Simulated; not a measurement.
**Scatterers in a linear Pt chain**

Which defect blocks the current most, and in which spin?

Program: an electronic-structure code. Level of theory: DFT PBEsol, plane waves, PAW; relaxation of a chain's period, in the first sound run; inputs show where later runs differ. Results are calculated unless marked as measured.

### 1. The structure

The cell holds 1 atom: 1 Pt. Cell: a = 7.500 Å, b = 7.500 Å, c = 2.530 Å, α = 90.0°, β = 90.0°, γ = 90.0°. Vacuum lies along a and b. The structure's axis is c.

### 2. Relaxing the period

Band widths follow the bond lengths, so the chain is relaxed first. The atoms and the third cell vector are free; the box across stays fixed as vacuum. Moments are seeded so that a magnetic state can form if it lies lower. A Fermi-Dirac smearing is set since the result may be a metal. The pressure printed is a third of the stress's trace over the whole box, vacuum included; only the stress along the axis is relaxed.

Contents of input.yaml:

```yaml
crystal:
  lattice:
    - [7.5, 0.0, 0.0]
    - [0.0, 7.5, 0.0]
    - [0.0, 0.0, 2.5296]
  atoms:
    - { symbol: Pt, position: [0.5, 0.5, 0.0], spin: 0.6 }
magnetization:
  spin_polarized: true
kpoints:
  mp_grid: { grid: [1, 1, 32] }
scf:
  occupations: { method: fermi_dirac, width: 0.05 }
hamiltonian:
  xc: pbesol
relax:
  cell: { fix: [a, b, alpha, beta, gamma] }
  max_steps: 60
```

On the command line:

```
> dft run input.yaml --threads 4 --pin off --max-ram 8192MiB --backend cpu --events-out ev --progress --plain --runs-dir out
```

Numbers of over 12 decimals in the logs are rounded to 6 here.

Log:

```text
Engine: dft, aarch64-unknown-linux-gnu
Pseudopotentials: kind: paw
Pseudopotential: Pt, paw, valence charge 18, recommended cutoff 420 eV (normal), Pt.paw
Functional definition: PBEsol
  exchange = pbesol_x
  correlation = pbesol_c
Crystal: 1 atoms, lattice volume = 142.290 Å³
Basis set: ecut = 420 eV, 2777 PW (Γ), exchange–correlation on 108×108×36 points (8 copies of the dense FFT grid, shifted against one another)
Bands: 14, of which v1, the nominal top of the filled ones, is band 9 counted from 1 (8 counted from 0)
Symmetry: 16 space group operations
Space group: P4/mmm (ITA 123), of the structure as read, at distance tolerance 5.2e-5 Å
Magnetic group: BNS 123.339 (UNI 999), of the structure as read, at distance tolerance 5.2e-5 Å
k-points: 17 of 32
Non-local potential: Pt, projectors of the file, l = 0: 3, l = 1: 2, l = 2: 2, l = 3: 1
PAW form: soft (Blöchl's): semilocal exchange-correlation on the pseudo side does not see the compensation charge
PAW frozen core: Pt, regenerated for the run's functional, and the local potential with it (the file was generated under x = pbe(κ = 0.804, μ = 0.219515), c = pbe(β = 0.066725))
PAW one-centre angular grid: Pt, 590 points (default); XC on 64 Gauss nodes
Initial density: superposition of atomic densities (neutral atoms: chi_scale 0, normalization atom)
Starting moments: Σ|m| = 0.6 μB on 1 of 1 site
Initial wavefunctions: pseudopotential atomic-orbital guess
Functional: x = pbesol(κ = 0.804, μ = 0.123457), c = pbesol(β = 0.046)
iter 1 solved again at ethr=3.00e-3 eV; its pass at ethr=3.10e-3 eV (dr2=5.40e-1 eV) is discarded
SCF iter   1: F=—  HF=-12380.224314 eV  |F-HF|=—  |Δ(HF+E_count)|=         —  Δρ=1.19e-2 (↑1.18e-2 ↓1.19e-2)  dr2=5.41e-1  dr2_m=6.62e-3  M=0.558 μB ∫|m|=0.558 μB  β_m=0.30  ethr=3.00e-3  ⟨swp⟩=1.0  Hψ=3093  notcnv=0
Mixer restart at iter 1: flushing history
preconditioner: auto → LDOS  [metal: Δε(μ)=0.083 eV  Ē_g=7.486 eV  σ=0.050 eV  W_gap=0.38  n_scr=20 (ndim 8)  ℏωp=9.8 eV  f_vac=0.709  D(μ)=3.56/eV (n_scr^D=20)]
spin=Collinear: LDOS preconditioning applied to the charge; magnetization (m = ρ↑ − ρ↓) channel mixes plain (no charge-response kernel on spin).
SCF iter   2: F=—  HF=-12380.265761 eV  |F-HF|=—  |Δ(HF+E_count)|=   4.14e-2  Δρ=7.44e-3 (↑7.14e-3 ↓7.44e-3)  dr2=1.67e-1  dr2_m=4.58e-3  M=0.539 μB ∫|m|=0.539 μB  β_m=0.49  ethr=3.00e-3  ⟨swp⟩=2.1  Hψ=638  notcnv=0
SCF iter   3: F=—  HF=-12380.403298 eV  |F-HF|=—  |Δ(HF+E_count)|=         —  Δρ=5.22e-3 (↑4.75e-3 ↓5.22e-3)  dr2=8.96e-3  dr2_m=2.56e-2  M=0.275 μB ∫|m|=0.275 μB  β_m=0.49  ethr=9.27e-4  ⟨swp⟩=2.3  Hψ=960  notcnv=0
Mixer restart at iter 3: flushing history
SCF iter   4: F=—  HF=-12380.417596 eV  |F-HF|=—  |Δ(HF+E_count)|=   1.43e-2  Δρ=3.67e-3 (↑3.67e-3 ↓3.45e-3)  dr2=2.43e-3  dr2_m=1.45e-2  M=0.207 μB ∫|m|=0.207 μB  β_m=0.70  ethr=4.98e-5  ⟨swp⟩=2.9  Hψ=921  notcnv=0  defer=2
SCF iter   5: F=—  HF=-12380.428101 eV  |F-HF|=—  |Δ(HF+E_count)|=   1.05e-2  Δρ=1.06e-3 (↑6.41e-4 ↓1.06e-3)  dr2=6.30e-4  dr2_m=7.62e-4  M=0.071 μB ∫|m|=0.071 μB  β_m=0.75  ethr=1.35e-5  ⟨swp⟩=2.0  Hψ=972  notcnv=0  defer=6
SCF iter   6: F=—  HF=-12380.428098 eV  |F-HF|=—  |Δ(HF+E_count)|=   2.29e-6  Δρ=5.04e-4 (↑3.03e-4 ↓5.04e-4)  dr2=3.22e-5  dr2_m=1.96e-4  M=0.035 μB ∫|m|=0.035 μB  β_m=0.87  ethr=3.50e-6  ⟨swp⟩=2.1  Hψ=854  notcnv=0  defer=10
SCF iter   7: F=—  HF=-12380.428333 eV  |F-HF|=—  |Δ(HF+E_count)|=   2.35e-4  Δρ=1.28e-4 (↑8.81e-5 ↓1.28e-4)  dr2=1.43e-5  dr2_m=1.12e-5  M=0.008 μB ∫|m|=0.008 μB  β_m=0.86  ethr=1.79e-7  ⟨swp⟩=2.4  Hψ=889  notcnv=0  defer=10
SCF iter   8: F=—  HF=-12380.428321 eV  |F-HF|=—  |Δ(HF+E_count)|=   1.15e-5  Δρ=2.51e-5 (↑1.66e-5 ↓2.51e-5)  dr2=7.20e-7  dr2_m=3.45e-7  M=0.002 μB ∫|m|=0.002 μB  β_m=0.93  ethr=7.97e-8  ⟨swp⟩=2.5  Hψ=731  notcnv=0  defer=10
SCF iter   9: F=—  HF=-12380.428324 eV  |F-HF|=—  |Δ(HF+E_count)|=   2.66e-6  Δρ=1.02e-5 (↑5.68e-6 ↓1.02e-5)  dr2=6.53e-8  dr2_m=4.79e-8  M=0.000 μB ∫|m|=0.000 μB  β_m=0.89  ethr=4.00e-9  ⟨swp⟩=2.0  Hψ=741  notcnv=0  defer=10
SCF iter  10: F=—  HF=-12380.428324 eV  |F-HF|=—  |Δ(HF+E_count)|=   7.22e-8  Δρ=2.17e-6 (↑2.17e-6 ↓1.48e-6)  dr2=1.91e-9  dr2_m=3.39e-9  M=0.000 μB ∫|m|=0.000 μB  β_m=0.94  ethr=3.63e-10  ⟨swp⟩=2.1  Hψ=760  notcnv=0  defer=10
SCF iter  11: F=—  HF=-12380.428324 eV  |F-HF|=—  |Δ(HF+E_count)|=   7.67e-9  Δρ=3.02e-7 (↑3.02e-7 ↓2.31e-7)  dr2=9.72e-11  dr2_m=7.22e-11  M=0.000 μB ∫|m|=0.000 μB  β_m=0.97  ethr=1.06e-11  ⟨swp⟩=2.0  Hψ=770  notcnv=0  defer=10
SCF iter  12: F=-12380.428324 eV  HF=-12380.428324 eV  |F-HF|=1.82e-12  |Δ(HF+E_count)|=  2.95e-10  Δρ=6.99e-8 (↑3.40e-8 ↓6.99e-8)  dr2=8.79e-12  dr2_m=1.27e-12  M=-0.000 μB ∫|m|=0.000 μB  ethr=1.00e-12  ⟨swp⟩=1.0  Hψ=1304  notcnv=0
WARN: the starting moments were not kept: the SCF closed with an absolute magnetisation of 1.8e-6 μB, where they sum to 0.6 μB in size (1 site). That is at most 0.1 of that sum. Measured as dr2_m measures the in/out step, that magnetisation stands 1.4e-12 eV from none, at or under the dr2_threshold of 1.0e-7 eV: it is no larger than a step whose dr2_m would equal this threshold. The system may hold no moment; this SC [...]
SCF 1 converged in 12 iterations: F = -12380.428324 eV  dr2 = 8.79e-12
  greatest PAW one-centre occupation: 1.000 electrons in one spin orbital (limit 2), on the Pt atom at site 0 (counted from 0), in its partial waves of l = 0
relax step   1: F+E_penalty+E_count = -12380.42832421 eV  Δ(F+E_penalty+E_count) = +0.000e0 eV  max|allowed force component| = 0.000e0 eV/Å  Δτ_max = 0.0000 Å  P = -2.333 GPa  Ω = 142.290 Å³  fix = [a, b, alpha, beta, gamma]  reactions: a -0.094, b -0.094 GPa  (12 SCF iters, dr2 threshold 1.00e-7 eV, accepted)
Crystal: 1 atoms, lattice volume = 135.353 Å³
Basis set: ecut = 420 eV, 2625 PW (Γ), exchange–correlation on 108×108×36 points (8 copies of the dense FFT grid, shifted against one another)
Initial density: handed on by an earlier stage of this run
Starting moments: Σ|m| = 0.6 μB on 1 of 1 site; this step starts from the density that it was given
Initial wavefunctions: those handed on with the density
iter 1 solved again at ethr=2.69e-5 eV; its pass at ethr=3.10e-3 eV (dr2=4.84e-3 eV) is discarded
SCF iter   1: F=—  HF=-12380.670279 eV  |F-HF|=—  |Δ(HF+E_count)|=         —  Δρ=1.53e-3 (↑1.53e-3 ↓1.10e-3)  dr2=4.68e-3  dr2_m=1.15e-4  M=0.020 μB ∫|m|=0.021 μB  β_m=0.65  ethr=2.69e-5  ⟨swp⟩=1.6  Hψ=3394  notcnv=0
preconditioner: auto → LDOS  [metal: Δε(μ)=0.021 eV  Ē_g=8.046 eV  σ=0.050 eV  W_gap=0.10  n_scr=8 (ndim 8)  ℏωp=10.1 eV  f_vac=0.711  D(μ)=1.66/eV (n_scr^D=8)]
[...]
iter 7 did not close the SCF: its close was put off for a magnetic moment that had not settled (scf_convergence_deferred on its scf_iter line)
SCF iter   7: F=-12380.712233 eV  HF=-12380.712233 eV  |F-HF|=3.64e-11  |Δ(HF+E_count)|=  5.75e-10  Δρ=3.65e-7 (↑2.08e-7 ↓3.65e-7)  dr2=3.62e-10  dr2_m=2.83e-11  M=0.000 μB ∫|m|=0.000 μB  β_m=0.92  ethr=6.19e-12  ⟨swp⟩=1.0  Hψ=1386  notcnv=0
SCF iter   8: F=-12380.712233 eV  HF=-12380.712233 eV  |F-HF|=1.82e-12  |Δ(HF+E_count)|=  1.58e-10  Δρ=4.67e-8 (↑4.67e-8 ↓3.43e-8)  dr2=4.47e-13  dr2_m=1.70e-12  M=0.000 μB ∫|m|=0.000 μB  ethr=2.01e-12  ⟨swp⟩=1.0  Hψ=1282  notcnv=0
the starting moments were not kept: the SCF closed with an absolute magnetisation of 1.6e-6 μB, where they sum to 0.6 μB in size (1 site). That is at most 0.1 of that sum. Measured as dr2_m measures the in/out step, that magnetisation stands 1.1e-12 eV from none, at or under the dr2_threshold of 1.0e-7 eV: it is no larger than a step whose dr2_m would equal this threshold.
SCF 3 converged in 8 iterations: F = -12380.712233 eV  dr2 = 4.47e-13
relax step   3: F+E_penalty+E_count = -12380.71223337 eV  Δ(F+E_penalty+E_count) = -4.424e-2 eV  max|allowed force component| = 0.000e0 eV/Å  Δτ_max = 0.0000 Å  P = +0.780 GPa  Ω = 128.282 Å³  energy of the carried Pulay correction = +1.347e-3 eV  fix = [a, b, alpha, beta, gamma]  reactions: a -0.094, b -0.094 GPa  (8 SCF iters, dr2 threshold 1.00e-7 eV, accepted)
[...]
relax step   4: F+E_penalty+E_count = -12380.72868914 eV  Δ(F+E_penalty+E_count) = -1.646e-2 eV  max|allowed force component| = 0.000e0 eV/Å  Δτ_max = 0.0000 Å  P = -0.230 GPa  Ω = 131.101 Å³  energy of the carried Pulay correction = +1.074e-3 eV  fix = [a, b, alpha, beta, gamma]  reactions: a -0.095, b -0.095 GPa  (7 SCF iters, dr2 threshold 1.00e-7 eV, accepted)
[...]
relax step   5: F+E_penalty+E_count = -12380.72955512 eV  Δ(F+E_penalty+E_count) = -8.660e-4 eV  max|allowed force component| = 0.000e0 eV/Å  Δτ_max = 0.0000 Å  P = -0.067 GPa  Ω = 130.594 Å³  energy of the carried Pulay correction = +1.123e-3 eV  fix = [a, b, alpha, beta, gamma]  reactions: a -0.095, b -0.095 GPa  (7 SCF iters, dr2 threshold 1.00e-7 eV, accepted)
Basis set: ecut = 420 eV, 2527 PW (Γ), exchange–correlation on 108×108×32 points (8 copies of the dense FFT grid, shifted against one another)
Initial wavefunctions: pseudopotential atomic-orbital guess (no wavefunctions were taken with the density)
iter 1 solved again at ethr=3.08e-7 eV; its pass at ethr=3.10e-3 eV (dr2=5.55e-5 eV) is discarded
SCF iter   1: F=—  HF=-12380.728336 eV  |F-HF|=—  |Δ(HF+E_count)|=         —  Δρ=8.25e-5 (↑8.25e-5 ↓8.24e-5)  dr2=6.44e-6  dr2_m=1.42e-12  M=-0.000 μB ∫|m|=0.000 μB  β_m=0.65  ethr=3.08e-7  ⟨swp⟩=3.2  Hψ=3879  notcnv=0
preconditioner: auto → LDOS  [metal: Δε(μ)=0.075 eV  Ē_g=8.488 eV  σ=0.050 eV  W_gap=0.34  n_scr=8 (ndim 8)  ℏωp=10.3 eV  f_vac=0.713  D(μ)=1.55/eV (n_scr^D=8)]
spin=Collinear: LDOS preconditioning applied to the charge; magnetization (m = ρ↑ − ρ↓) channel mixes plain (no charge-response kernel on spin).
SCF iter   2: F=—  HF=-12380.728343 eV  |F-HF|=—  |Δ(HF+E_count)|=   7.25e-6  Δρ=2.63e-5 (↑2.63e-5 ↓2.63e-5)  dr2=5.22e-7  dr2_m=5.97e-14  M=0.000 μB ∫|m|=0.000 μB  β_m=0.58  ethr=3.58e-8  ⟨swp⟩=2.2  Hψ=772  notcnv=0
SCF iter   3: F=—  HF=-12380.728343 eV  |F-HF|=—  |Δ(HF+E_count)|=   3.65e-7  Δρ=6.10e-6 (↑6.10e-6 ↓6.10e-6)  dr2=3.65e-8  dr2_m=1.35e-14  M=0.000 μB ∫|m|=0.000 μB  β_m=0.75  ethr=2.90e-9  ⟨swp⟩=2.0  Hψ=780  notcnv=0
SCF iter   4: F=—  HF=-12380.728343 eV  |F-HF|=—  |Δ(HF+E_count)|=   7.31e-8  Δρ=7.31e-7 (↑7.31e-7 ↓7.31e-7)  dr2=1.65e-9  dr2_m=1.41e-15  M=0.000 μB ∫|m|=0.000 μB  β_m=0.69  ethr=2.03e-10  ⟨swp⟩=2.2  Hψ=646  notcnv=0
SCF iter   5: F=—  HF=-12380.728343 eV  |F-HF|=—  |Δ(HF+E_count)|=   4.25e-9  Δρ=2.15e-7 (↑2.15e-7 ↓2.14e-7)  dr2=9.79e-11  dr2_m=4.39e-16  M=0.000 μB ∫|m|=0.000 μB  β_m=0.77  ethr=9.16e-12  ⟨swp⟩=2.6  Hψ=770  notcnv=0
SCF iter   6: F=—  HF=-12380.728343 eV  |F-HF|=—  |Δ(HF+E_count)|=   2.18e-8  Δρ=1.27e-8 (↑1.27e-8 ↓1.25e-8)  dr2=1.89e-13  dr2_m=2.70e-17  M=0.000 μB ∫|m|=0.000 μB  β_m=0.80  ethr=1.00e-12  ⟨swp⟩=1.8  Hψ=562  notcnv=0
SCF iter   7: F=-12380.728343 eV  HF=-12380.728343 eV  |F-HF|=3.64e-12  |Δ(HF+E_count)|=  1.82e-12  Δρ=4.04e-9 (↑4.00e-9 ↓4.04e-9)  dr2=5.55e-14  dr2_m=3.04e-18  M=0.000 μB ∫|m|=0.000 μB  ethr=1.00e-12  ⟨swp⟩=3.9  Hψ=1676  notcnv=0
the starting moments were not kept: the SCF closed with an absolute magnetisation of 2.1e-9 μB, where they sum to 0.6 μB in size (1 site). That is at most 0.1 of that sum. Measured as dr2_m measures the in/out step, that magnetisation stands 2.1e-18 eV from none, at or under the dr2_threshold of 1.0e-11 eV: it is no larger than a step whose dr2_m would equal this threshold.
SCF 6 converged in 7 iterations: F = -12380.728343 eV  dr2 = 5.55e-14
relax step   6: F+E_penalty+E_count = -12380.72834321 eV  Δ(F+E_penalty+E_count) = +1.212e-3 eV  max|allowed force component| = 0.000e0 eV/Å  Δτ_max = 0.0000 Å  P = -0.067 GPa  Ω = 130.594 Å³  fix = [a, b, alpha, beta, gamma]  reactions: a -0.093, b -0.093 GPa  stress off target by 1.41e-2 GPa on what of the cell is left free  SCF on the basis re-selected at this cell (its energy is not comparable with the rows above)  (7 SCF iters)
basis re-selected at this cell: Δ(F+E_penalty+E_count) = +1.212e-3 eV, ΔP = -0.000 GPa vs the last step (what re-selecting the basis moved, of the pressure what is left beyond the Pulay correction that the steps carried, after the strain that the cell walked since its last selection, with what the two solves' SCF thresholds leave and, on support functions, any second-order correction that the steps lacked; it is no measure of the basis error at this ecutwfc). The dense FFT grid was sized anew with the basis: this SCF ran on 54×54×16 points, the steps before it on 54×54×18, so part of this shift can come from that change (see relax.cell in the input reference). [rest of the remark cut]
SCF converged after 7 iterations
Magnetization: 0.0000 μB (9.0000 up, 9.0000 down)
Absolute magnetization: 0.0000 μB (∫|ρ↑−ρ↓|, with the PAW one-centre terms)
Spin contamination: 0.0000 ħ² per cell (⟨S²⟩ above its minimum at these occupations)
Per-site moments (μB) at R_I (Å): [(1.4317416182727185e-9, 0.957689)]
Free energy (F): -12380.728343 eV
Harris-Foulkes:  -12380.728343 eV  (|F-HF|=3.64e-12)
Internal energy: -12380.716263 eV  (E = F + TS)
E sigma→0 (E₀):  -12380.722303 eV
Entropy (-TS):   -0.012080 eV (-12.080 meV/atom)
Fermi energy:    -2.790080 eV
--- Per-component energies (eV) ---
  E_band       = -577.838329
  E_kinetic    = 637.169196
  E_local      = -5448.561826  (includes V_loc(G=0)·N_el)
  E_nonlocal   = 205.283180
  E_hartree    = 2310.159228
  E_xc         = -257.079530
  E_vxc        = -297.889907  (∫ρ·V_xc dr)
  E_paw        = -9317.855705  (= ΣΔE_a)
  E_vpaw       = -294.157613  (= ΣTr[D̂ρ^β])
  E_aug_tail   = 0.000194  (compensation charges beyond the density's cutoff)
  E_ewald      = -510.117982
  E_core_change = 0.286981  (= ΣΔE_core)
  E_smearing   = -0.012080  (= −TS)
  E_closure    = -0.000000  (closes the sum)
  Σ components = -12380.728343   (vs F -12380.728343, Δ=0.00e0)
--- Forces (eV/Å), atoms counted from 1 ---
  atom   1  Pt    -0.00000000    -0.00000000    -0.00000000
  max |Σ_I F_I| component: 1.26e-28 eV/Å
--- Stress (GPa, compression-positive) ---
       -0.093227       0.000000      -0.000000
        0.000000      -0.093227      -0.000000
       -0.000000      -0.000000      -0.014112
  P = ⅓ Tr σ = -0.0669 GPa (-0.669 kbar)
--- Relaxed structure (5 steps of the walk, 5 accepted, 1 SCFs on fresh bases) ---
  F+E_penalty+E_count = -12380.72834321 eV   max|allowed force component| = 0.000e0 eV/Å   (the final SCF, on the basis selected at the relaxed cell)
  cell:  # Å, volume = 130.5940 Å³
    - [7.5, 0.0, 0.0]
    - [0.0, 7.5, 0.0]
    - [0.0, 0.0, 2.321670]
  atoms:
    - { symbol: Pt, position: [0.5, 0.5, 0.0] }
```

Elapsed: 7 s, on 4 threads of Arm Neoverse V2, shared host; peak memory 0.41 GiB.

The steps of the relaxation:

| step | energy less that of the first step (eV) | largest force component (eV/Å) | pressure (GPa) | volume (Å³) |
| --- | --- | --- | --- | --- |
| 1 | 0.0000 | 0.0000 | -2.33 | 142.29 |
| 2 | -0.2397 | 0.0000 | -1.34 | 135.35 |
| 3 | -0.2839 | 0.0000 | 0.78 | 128.28 |
| 4 | -0.3004 | 0.0000 | -0.23 | 131.10 |
| 5 | -0.3012 | 0.0000 | -0.07 | 130.59 |
| 6* | -0.3000 | 0.0000 | -0.07 | 130.59 |

Relaxation steps marked * repeat the geometry before them on a plane-wave basis chosen anew for their cell, so energy and pressure can jump there.

| cell as run | before | after | change |
| --- | --- | --- | --- |
| c (Å) | 2.530 | 2.322 | -8.2 % |

The relaxed structure:

```cif
data_structure
_symmetry_space_group_name_H-M 'P 1'
_symmetry_Int_Tables_number 1
_cell_length_a 7.5000
_cell_length_b 7.5000
_cell_length_c 2.3217
_cell_angle_alpha 90.000
_cell_angle_beta 90.000
_cell_angle_gamma 90.000
_cell_volume 130.59
loop_
_atom_site_label
_atom_site_type_symbol
_atom_site_fract_x
_atom_site_fract_y
_atom_site_fract_z
_atom_site_occupancy
Pt1 Pt 0.50000 0.50000 0.00000 1
```

Numbers from this step:

```yaml
energy_at_zero_smearing: -12380.7223 eV
cell_length_along_the_wire: 2.322 Å
```

The cell's length comes to 2.322 Å with no moment.

[end of part 1 of 6]

[Logs are printed without paths, hosts, clocks, repeated set-up lines and the standing remarks that a program may print on its own settings, such as how far it seeks lower states.]

[Hosts, paths, dates, database ids (printed as entryN), source tags and the programs' standing remarks are cut or masked in the printed files.]
